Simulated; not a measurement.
# TaN/AlN/NbN: conductance against the thickness of the layer, part 2 of 7

Wanted: T(E), the conductance and its decay constant for TaN/AlN/NbN. The lower electrode is TaN rock salt(111), the upper one NbN rock salt(111); the barrier is AlN zinc blende(111) (whole bilayers). In the first transport cell, after relaxation, the nearest pair of electrode and barrier is Ta–N at 2.07 Å, along the normal, at the lower face and N–Al at 1.89 Å, along the normal, at the upper one. All share a net of side 3.118 Å, which strains the lower electrode by -0.2 %, the upper one by -0.2 % and the barrier by +0.2 %, against typed lattice constants near PBE's. The first steps treat the bulk electrodes alone.

PBE DFT, plane waves, PAW files (the session's first sound run).

So far. Step 2 (The strained electrode, electrode TaN rock salt(111)): Little changed from the start: no atom moved by 0.005 Å and no cell edge by 0.1 %.

## (3) Layer spacing of the electrode, electrode NbN rock salt(111)

System of this step: NbN. The structure is trigonal, space group R-3m (No. 166). Conventional cell: a = 3.118 Å, b = 3.118 Å, c = 7.668 Å, α = 90.00°, β = 90.00°, γ = 120.00°. Nearest to Nb lie 6 N at 2.21 Å. N has 6 Nb at 2.21 Å nearest. Farther neighbours and most contacts between anions are not listed.

The electrode is held to the junction's net and relaxed along the normal; its spacing is used for the ideal lead layers.

The input, input.yaml:

```yaml
crystal:
  lattice:
    - [3.118, 0.0, 0.0]
    - [-1.559, 2.700267209, 0.0]
    - [0.0, 0.0, 7.6683734555]
  atoms:
    - { symbol: Nb, position: [0.0, 0.0, 0.0] }
    - { symbol: "N", position: [0.3333333333, 0.6666666667, 0.1666666667] }
    - { symbol: Nb, position: [0.6666666667, 0.3333333333, 0.3333333333] }
    - { symbol: "N", position: [0.0, 0.0, 0.5] }
    - { symbol: Nb, position: [0.3333333333, 0.6666666667, 0.6666666667] }
    - { symbol: "N", position: [0.6666666667, 0.3333333333, 0.8333333333] }
kpoints:
  mp_grid: { grid: [12, 12, 4] }
scf:
  occupations: { method: fermi_dirac, width: 0.1 }
  max_iter: 150
hamiltonian:
  xc: pbe
relax:
  f_tol: 0.01
  max_steps: 40
  cell: { fix: [a, b, angles] }
```

Started as:

```sh
$ dft run input.yaml --threads 4 --pin off --max-ram 12288MiB --backend cpu --events-out ev --progress --plain --runs-dir out
```

Numbers of over 12 decimals in the logs are rounded to 6 here.

Log:

```text
[...]
Crystal: 6 atoms, lattice volume = 64.563 Å³
Basis set: ecut = 420 eV, 1249 PW (Γ), exchange–correlation on 48×48×108 points (8 copies of the dense FFT grid, shifted against one another)
Bands: 33, of which v1, the nominal top of the filled ones, is band 27 counted from 1 (26 counted from 0)
Symmetry: 36 space group operations
[...]
k-points: 69 of 576
[...]
SCF iter   1: F=—  HF=-14814.678172 eV  |F-HF|=—  |Δ(HF+E_count)|=         —  Δρ=1.95e-3  dr2=9.39e-4  ethr=1.77e-3  ⟨swp⟩=5.2  Hψ=20007  notcnv=0  defer=16
[...]
SCF iter   6: F=-14814.677993 eV  HF=-14814.677993 eV  |F-HF|=6.17e-10  |Δ(HF+E_count)|=   2.86e-8  Δρ=2.25e-6  dr2=1.69e-9  ethr=1.85e-10  ⟨swp⟩=4.0  Hψ=7258  notcnv=0
SCF 1 converged in 6 iterations: F = -14814.677993 eV  dr2 = 1.69e-9
[...]
relax step   1: F+E_penalty+E_count = -14814.67799275 eV  Δ(F+E_penalty+E_count) = +0.000e0 eV  max|allowed force component| = 8.647e-27 eV/Å  Δτ_max = 0.0000 Å  P = +1.386 GPa  Ω = 64.563 Å³  fix = [a, b, alpha, beta, gamma]  reactions: a +1.798, b +1.798 GPa  (6 SCF iters, dr2 threshold 1.00e-7 eV, accepted)
Crystal: 6 atoms, lattice volume = 64.680 Å³
Bands: 39, of which v1, the nominal top of the filled ones, is band 27 counted from 1 (26 counted from 0)
[...]
SCF iter   6: F=-14814.677810 eV  HF=-14814.677810 eV  |F-HF|=7.28e-12  |Δ(HF+E_count)|=  4.73e-11  Δρ=2.34e-7  dr2=2.52e-11  ethr=1.61e-12  ⟨swp⟩=1.0  Hψ=7254  notcnv=0
SCF 2 converged in 6 iterations: F = -14814.677810 eV  dr2 = 2.52e-11
relax step   2: F+E_penalty+E_count = -14814.67780972 eV  Δ(F+E_penalty+E_count) = +1.830e-4 eV  max|allowed force component| = 2.679e-27 eV/Å  Δτ_max = 0.0000 Å  P = +0.821 GPa  Ω = 64.680 Å³  energy of the carried Pulay correction = -3.082e-4 eV  fix = [a, b, alpha, beta, gamma]  reactions: a +1.340, b +1.340 GPa  (6 SCF iters, dr2 threshold 6.00e-7 eV, accepted)
Crystal: 6 atoms, lattice volume = 64.647 Å³
[...]
SCF iter   6: F=-14814.677917 eV  HF=-14814.677917 eV  |F-HF|=0.00e0  |Δ(HF+E_count)|=  3.64e-12  Δρ=6.60e-8  dr2=1.86e-12  ethr=1.00e-12  ⟨swp⟩=1.0  Hψ=5658  notcnv=0
SCF 3 converged in 6 iterations: F = -14814.677917 eV  dr2 = 1.86e-12
relax step   3: F+E_penalty+E_count = -14814.67791696 eV  Δ(F+E_penalty+E_count) = -1.072e-4 eV  max|allowed force component| = 4.150e-27 eV/Å  Δτ_max = 0.0000 Å  P = +0.977 GPa  Ω = 64.647 Å³  energy of the carried Pulay correction = -2.228e-4 eV  fix = [a, b, alpha, beta, gamma]  reactions: a +1.466, b +1.466 GPa  (6 SCF iters, dr2 threshold 1.16e-7 eV, accepted)
[...]
SCF iter   8: F=-14814.678224 eV  HF=-14814.678224 eV  |F-HF|=1.82e-12  |Δ(HF+E_count)|=    0.00e0  Δρ=3.58e-10  dr2=2.77e-17  ethr=1.00e-12  ⟨swp⟩=1.0  Hψ=5661  notcnv=0
SCF 4 converged in 8 iterations: F = -14814.678224 eV  dr2 = 2.77e-17
relax step   4: F+E_penalty+E_count = -14814.67822356 eV  Δ(F+E_penalty+E_count) = -3.066e-4 eV  max|allowed force component| = 7.287e-29 eV/Å  Δτ_max = 0.0000 Å  P = +0.983 GPa  Ω = 64.647 Å³  fix = [a, b, alpha, beta, gamma]  reactions: a +1.469, b +1.469 GPa  stress off target by 9.96e-3 GPa on what of the cell is left free  SCF on the basis re-selected at this cell (its energy is not comparable with the rows above)  (8 SCF iters)
basis re-selected at this cell: Δ(F+E_penalty+E_count) = -3.066e-4 eV, ΔP = +0.006 GPa vs the last step (what re-selecting the basis moved, of the pressure what is left beyond the Pulay correction that the steps carried, after the strain that the cell walked since its last selection, with what the two solves' SCF thresholds leave and, on support functions, any second-order correction that the steps lacked; it is no m [...]
SCF converged after 8 iterations
Free energy (F): -14814.678224 eV
[...]
Internal energy: -14814.581195 eV  (E = F + TS)
E sigma→0 (E₀):  -14814.629709 eV
Entropy (-TS):   -0.097029 eV (-16.171 meV/atom)
Fermi energy:    20.214764 eV
[...]
--- Stress (GPa, compression-positive) ---
        1.469478      -0.000000       0.000000
        0.000000       1.469478       0.000000
        0.000000       0.000000       0.009956
  P = ⅓ Tr σ = 0.9830 GPa (9.830 kbar)
--- Relaxed structure (3 steps of the walk, 3 accepted, 1 SCFs on fresh bases) ---
[...]
cell:  # Å, volume = 64.6475 Å³
    - [3.118000, 0, 0]
    - [-1.559000, 2.700267, 0]
    - [0, 0, 7.678363]
  atoms:
    - { symbol: Nb, position: [0, 0, 0] }
    - { symbol: N, position: [0.333333, 0.666667, 0.166667] }
    - { symbol: Nb, position: [0.666667, 0.333333, 0.333333] }
    - { symbol: N, position: [0, 0, 0.5] }
    - { symbol: Nb, position: [0.333333, 0.666667, 0.666667] }
    - { symbol: N, position: [0.666667, 0.333333, 0.833333] }
```

Wall time 12 s (4 threads of Intel Xeon Platinum 8259CL at 2.50GHz (Skylake/Cascade Lake), shared host); peak memory 0.54 GiB.

Relaxation path:

```csv
step,energy less that of the first step (eV),largest force component (eV/Å),pressure (GPa),volume (Å³)
1,0.0000,0.0000,1.39,64.56
2,0.0002,0.0000,0.82,64.68
3,0.0001,0.0000,0.98,64.65
4*,-0.0002,0.0000,0.98,64.65
```

Relaxation steps marked * repeat the geometry before them on a plane-wave basis chosen anew for their cell, so energy and pressure can jump there.

Forces are held to the 36 operations that the run works with; a distortion that breaks them can't arise in this run.

```csv
"conventional cell, symmetrised",before,after,change
a (Å),3.118,3.118,+0.0 %
b (Å),3.118,3.118,+0.0 %
c (Å),7.668,7.678,+0.1 %
volume (Å³/atom),10.76,10.77,+0.1 %
```

The relaxed structure:

```xyz
6
Lattice="3.1180 0.0000 0.0000 -1.5590 2.7003 0.0000 0.0000 0.0000 7.6784" Properties=species:S:1:pos:R:3 pbc="T T T"
Nb    0.0000    0.0000    0.0000
N     0.0000    1.8002    1.2797
Nb    1.5590    0.9001    2.5595
N     0.0000    0.0000    3.8392
Nb    0.0000    1.8002    5.1189
N     1.5590    0.9001    6.3986
```

Numbers from this step:

```yaml
free_energy: -14814.6782 eV
fermi_energy: 20.21 eV
pressure: 0.9830 GPa
```

## (4) Relaxation

System of this step: TaN/AlN/NbN. The cell holds 14 atoms: 7 N, 2 Ta, 3 Al and 2 Nb. Cell: a = 3.118 Å, b = 3.118 Å, c = 33.805 Å, α = 90.0°, β = 90.0°, γ = 120.0°. Vacuum lies along c.

The starting distances are typed guesses, too rough for a quantity that is exponential in distance. A short slab in vacuum serves: only the barrier and the layers next to it are taken over, and later cells can add or drop layers in the barrier's middle. The dipole correction removes the field that unlike faces would set up across the vacuum.

The input, input.yaml:

```yaml
crystal:
  lattice:
    - [3.118, 0.0, 0.0]
    - [-1.559, 2.700267209, 0.0]
    - [0.0, 0.0, 33.8054862515]
  atoms:
    - { symbol: "N", position: [0.0, 0.0, 0.236647979] }
    - { symbol: Ta, position: [0.33333333, 0.66666667, 0.2744543348] }
    - { symbol: "N", position: [0.66666667, 0.33333333, 0.3122606907] }
    - { symbol: Ta, position: [0.0, 0.0, 0.3500670465] }
    - { symbol: "N", position: [0.0, 0.0, 0.4228363] }
    - { symbol: Al, position: [0.33333333, 0.66666667, 0.4415943099] }
    - { symbol: "N", position: [0.33333333, 0.66666667, 0.4978683394] }
    - { symbol: Al, position: [0.66666667, 0.33333333, 0.5166263493] }
    - { symbol: "N", position: [0.66666667, 0.33333333, 0.5729003788] }
    - { symbol: Al, position: [0.0, 0.0, 0.5916583887] }
    - { symbol: "N", position: [0.0, 0.0, 0.6499329535] }
    - { symbol: Nb, position: [0.33333333, 0.66666667, 0.6877393093] }
    - { symbol: "N", position: [0.66666667, 0.33333333, 0.7255456652] }
    - { symbol: Nb, position: [0.0, 0.0, 0.763352021] }
kpoints:
  mp_grid: { grid: [8, 8, 1] }
scf:
  occupations: { method: fermi_dirac, width: 0.1 }
  max_iter: 150
hamiltonian:
  xc: pbe
efield:
  axis: 3
  dipole_correction: true
relax:
  f_tol: 0.04
  max_steps: 60
output:
  forces: true
```

Log:

```text
[...]
Crystal: 14 atoms, lattice volume = 284.623 Å³
Basis set: ecut = 420 eV, 5525 PW (Γ), exchange–correlation on 48×48×480 points (8 copies of the dense FFT grid, shifted against one another)
Bands: 62, of which v1, the nominal top of the filled ones, is band 48 counted from 1 (47 counted from 0)
Symmetry: 6 space group operations
[...]
k-points: 10 of 64 (time reversal used)
[...]
SCF iter   1: F=—  HF=-33281.010140 eV  |F-HF|=—  |Δ(HF+E_count)|=         —  Δρ=9.86e-3  dr2=5.54e0  ethr=1.77e-3  p=0.097 e·Å  D=6.16e-2 V/Å  ΔV_dip=-2.08 eV  dr2_dipole=2.60e0  V_vac-E_F(+/−)=5.01/7.08 eV  ⟨swp⟩=9.3  Hψ=3231  notcnv=0
efield: sawtooth ramp at fractional position 0.9500 (placed from the atoms, in the widest stretch of the axis that holds none; the zero of the levels goes with the place), width 0.1000; the density the first Hamiltonian is built on has a dipole p = 0.097 e·Å; the dipole correction subtracts the counter field D = 6.16e-2 V/Å, which shifts the + side's vacuum level by -2.08 eV against the − side's; the planar-averaged density in the ramp window peaks in size at 1.1e-4 e/Å³
[...]
SCF iter   2: F=—  HF=-33280.994103 eV  |F-HF|=—  |Δ(HF+E_count)|=   1.60e-2  Δρ=1.04e-2  dr2=3.12e0  ethr=1.77e-3  p=0.141 e·Å  D=8.96e-2 V/Å  ΔV_dip=-3.03 eV  dr2_dipole=1.95e-1  V_vac-E_F(+/−)=4.79/7.81 eV  ⟨swp⟩=3.1  Hψ=914  notcnv=0  defer=16
[...]
SCF iter   7: F=-33280.853244 eV  HF=-33280.853250 eV  |F-HF|=5.96e-6  |Δ(HF+E_count)|=   9.16e-6  Δρ=4.12e-5  dr2=1.06e-5  ethr=4.17e-8  p=0.134 e·Å  D=8.54e-2 V/Å  ΔV_dip=-2.89 eV  dr2_dipole=1.45e-8  V_vac-E_F(+/−)=4.75/7.64 eV  ⟨swp⟩=4.1  Hψ=2650  notcnv=0
SCF 1 converged in 7 iterations: F = -33280.853244 eV  dr2 = 1.06e-5
[...]
relax step   1: F+E_penalty+E_count = -33280.85324435 eV  Δ(F+E_penalty+E_count) = +0.000e0 eV  max|allowed force component| = 4.991e0 eV/Å  Δτ_max = 0.0000 Å  (7 SCF iters, dr2 threshold 4.00e-5 eV, accepted)
[...]
SCF iter   1: F=—  HF=-33282.694772 eV  |F-HF|=—  |Δ(HF+E_count)|=         —  Δρ=1.59e-2  dr2=4.72e0  ethr=3.10e-3  p=0.134 e·Å  D=8.54e-2 V/Å  ΔV_dip=-2.89 eV  dr2_dipole=3.83e0  V_vac-E_F(+/−)=4.61/7.49 eV  ⟨swp⟩=6.2  Hψ=1776  notcnv=0  defer=11
efield: sawtooth ramp at fractional position 0.9500 (handed on by an earlier solve), width 0.1000; the density the first Hamiltonian is built on has a dipole p = 0.134 e·Å; the dipole correction subtracts the counter field D = 8.54e-2 V/Å, which shifts the + side's vacuum level by -2.89 eV against the − side's; the planar-averaged density in the ramp window peaks in size at 8.1e-6 e/Å³
[...]
SCF iter   2: F=—  HF=-33282.664313 eV  |F-HF|=—  |Δ(HF+E_count)|=   3.05e-2  Δρ=1.81e-2  dr2=2.82e0  ethr=3.10e-3  p=0.009 e·Å  D=5.88e-3 V/Å  ΔV_dip=-0.20 eV  dr2_dipole=7.17e-1  V_vac-E_F(+/−)=4.74/4.94 eV  ⟨swp⟩=3.4  Hψ=1210  notcnv=0  defer=13
[...]
SCF iter   8: F=-33282.374926 eV  HF=-33282.374993 eV  |F-HF|=6.66e-5  |Δ(HF+E_count)|=   4.78e-6  Δρ=8.84e-5  dr2=6.95e-5  ethr=1.04e-7  p=0.058 e·Å  D=3.66e-2 V/Å  ΔV_dip=-1.24 eV  dr2_dipole=7.05e-6  V_vac-E_F(+/−)=4.65/5.89 eV  ⟨swp⟩=3.9  Hψ=2509  notcnv=0
SCF 2 converged in 8 iterations: F = -33282.374926 eV  dr2 = 6.95e-5
relax step   2: F+E_penalty+E_count = -33282.37492619 eV  Δ(F+E_penalty+E_count) = -1.522e0 eV  max|allowed force component| = 1.363e0 eV/Å  Δτ_max = 0.1944 Å  (8 SCF iters, dr2 threshold 1.00e-4 eV, accepted)
[...]
SCF iter   8: F=-33282.752827 eV  HF=-33282.752830 eV  |F-HF|=3.62e-6  |Δ(HF+E_count)|=   5.97e-7  Δρ=3.91e-5  dr2=6.64e-6  ethr=6.64e-8  p=0.045 e·Å  D=2.86e-2 V/Å  ΔV_dip=-0.97 eV  dr2_dipole=1.97e-6  V_vac-E_F(+/−)=4.58/5.55 eV  ⟨swp⟩=5.0  Hψ=2032  notcnv=0
SCF 3 converged in 8 iterations: F = -33282.752827 eV  dr2 = 6.64e-6
relax step   3: F+E_penalty+E_count = -33282.75282683 eV  Δ(F+E_penalty+E_count) = -3.779e-1 eV  max|allowed force component| = 4.647e-1 eV/Å  Δτ_max = 0.1946 Å  (8 SCF iters, dr2 threshold 1.00e-4 eV, accepted)
[...]
relax step   4: F+E_penalty+E_count = -33282.89166395 eV  Δ(F+E_penalty+E_count) = -1.388e-1 eV  max|allowed force component| = 2.556e-1 eV/Å  Δτ_max = 0.1948 Å  (9 SCF iters, dr2 threshold 1.61e-5 eV, accepted)
[...]
relax step   5: F+E_penalty+E_count = -33282.88585011 eV  Δ(F+E_penalty+E_count) = +5.814e-3 eV  max|allowed force component| = 6.336e-1 eV/Å  Δτ_max = 0.0694 Å  (8 SCF iters, dr2 threshold 7.60e-6 eV, rejected (line search))
[...]
relax step   6: F+E_penalty+E_count = -33282.90240479 eV  Δ(F+E_penalty+E_count) = -1.074e-2 eV  max|allowed force component| = 5.558e-2 eV/Å  Δτ_max = 0.0347 Å  (9 SCF iters, accepted)
SCF iter   1: F=—  HF=-33282.903241 eV  |F-HF|=—  |Δ(HF+E_count)|=         —  Δρ=9.22e-4  dr2=4.96e-3  ethr=1.00e-4  p=0.051 e·Å  D=3.21e-2 V/Å  ΔV_dip=-1.09 eV  dr2_dipole=1.58e-4  V_vac-E_F(+/−)=4.58/5.67 eV  ⟨swp⟩=2.8  Hψ=1190  notcnv=0  defer=11
[...]
SCF iter   8: F=-33282.902950 eV  HF=-33282.902950 eV  |F-HF|=2.35e-8  |Δ(HF+E_count)|=   2.89e-8  Δρ=2.41e-6  dr2=6.01e-8  ethr=1.04e-10  p=0.050 e·Å  D=3.19e-2 V/Å  ΔV_dip=-1.08 eV  dr2_dipole=1.09e-8  V_vac-E_F(+/−)=4.58/5.66 eV  ⟨swp⟩=5.0  Hψ=2280  notcnv=0
SCF 7 converged in 8 iterations: F = -33282.902950 eV  dr2 = 6.01e-8
relax step   7: F+E_penalty+E_count = -33282.90294973 eV  Δ(F+E_penalty+E_count) = -5.449e-4 eV  max|allowed force component| = 2.491e-2 eV/Å  Δτ_max = 0.0101 Å  (8 SCF iters, accepted)
SCF converged after 8 iterations
Free energy (F): -33282.902950 eV
[...]
Internal energy: -33282.767602 eV  (E = F + TS)
E sigma→0 (E₀):  -33282.835276 eV
Entropy (-TS):   -0.135348 eV (-9.668 meV/atom)
Fermi energy:    5.713531 eV
Dipole field:    D = 0.031775 V/Å  (p = 0.049979 e·Å, saw-weighted, corrected)
Work function:   Φ+ = 4.5870 eV   Φ− = 5.6611 eV
Levels:          The Fermi level and band energies are counted from a zero that moves with the ramp; work functions are not
[...]
--- Forces (eV/Å), atoms counted from 1 ---
  atom   1  N      0.00000000     0.00000000     0.00280236
  atom   2  Ta     0.00000000     0.00000000     0.00050990
  atom   3  N     -0.00000000    -0.00000000    -0.00320204
  atom   4  Ta     0.00000000     0.00000000     0.00111655
  atom   5  N     -0.00000000    -0.00000000    -0.01104384
  atom   6  Al     0.00000000     0.00000000     0.02491031
  atom   7  N     -0.00000000    -0.00000000    -0.01291472
  atom   8  Al     0.00000000     0.00000000     0.00213433
  atom   9  N     -0.00000000    -0.00000000    -0.00661004
  atom  10  Al     0.00000000     0.00000000     0.00949774
  atom  11  N      0.00000000     0.00000000    -0.00656419
  atom  12  Nb     0.00000000     0.00000000     0.00190908
  atom  13  N     -0.00000000    -0.00000000    -0.00031174
  atom  14  Nb     0.00000000     0.00000000    -0.00228263
  max |Σ_I F_I| component: 4.89e-5 eV/Å
--- Relaxed structure (7 steps of the walk, 6 accepted, 0 SCFs on fresh bases) ---
  F+E_penalty+E_count = -33282.90294973 eV   max|allowed force component| = 2.491e-2 eV/Å
  atoms:
    - { symbol: N, position: [2.1571849055744594e-17, 0, 0.254569] }
    - { symbol: Ta, position: [0.333333, 0.666667, 0.281632] }
    - { symbol: N, position: [0.666667, 0.333333, 0.321000] }
    - { symbol: Ta, position: [1.3311643203328821e-17, 0, 0.361126] }
    - { symbol: N, position: [-5.408845577594681e-19, 0, 0.422387] }
    - { symbol: Al, position: [0.333333, 0.666667, 0.439502] }
    - { symbol: N, position: [0.333333, 0.666667, 0.496144] }
    - { symbol: Al, position: [0.666667, 0.333333, 0.514709] }
    - { symbol: N, position: [0.666667, 0.333333, 0.571274] }
    - { symbol: Al, position: [-2.441383539522408e-18, 0, 0.589630] }
    - { symbol: N, position: [-5.2874890405105294e-18, 0, 0.645540] }
    - { symbol: Nb, position: [0.333333, 0.666667, 0.679206] }
    - { symbol: N, position: [0.666667, 0.333333, 0.716878] }
    - { symbol: Nb, position: [-1.6207491225661e-17, 0, 0.749887] }
```

Wall time 36 s (4 threads); peak memory 0.85 GiB.

The steps of the relaxation:

```csv
step,energy less that of the first step (eV),largest force component (eV/Å)
1,0.0000,4.9912
2,-1.5217,1.3626
3,-1.8996,0.4647
4,-2.0384,0.2556
5,-2.0326,0.6336
6,-2.0492,0.0556
7,-2.0497,0.0249
```

Relaxation step 5 was tried and not accepted.

Forces are held to the 6 operations that the run works with; a distortion that breaks them can't arise in this run.

The atoms that moved most (Å):

```csv
atom,dx,dy,dz,length
N1,0.000,0.000,0.606,0.606
Nb14,0.000,0.000,-0.455,0.455
Ta4,0.000,0.000,0.374,0.374
N3,0.000,0.000,0.295,0.295
N13,0.000,0.000,-0.293,0.293
Nb12,0.000,0.000,-0.288,0.288
Ta2,0.000,0.000,0.243,0.243
N11,0.000,0.000,-0.148,0.148
```

Numbers from this step:

| Quantity | Value |
| --- | --- |
| free energy | -33282.9029 eV |
| Fermi energy | 5.714 eV |
| work function, upper face | 4.587 eV |
| work function, lower face | 5.661 eV |
| dipole moment | 0.04998 e·Å |
| dipole field | 0.03177 V/Å |

The largest force component on a free atom ends at 0.025 eV/Å. The work functions of the outer faces are 5.66 and 4.59 eV.

[end of part 2 of 7]

[Logs are printed without paths, hosts, clocks, repeated set-up lines and the standing remarks that a program may print on its own settings, such as how far it seeks lower states.]

[Hosts, paths, dates, database ids (printed as entryN), source tags and the programs' standing remarks are cut or masked in the printed files.]
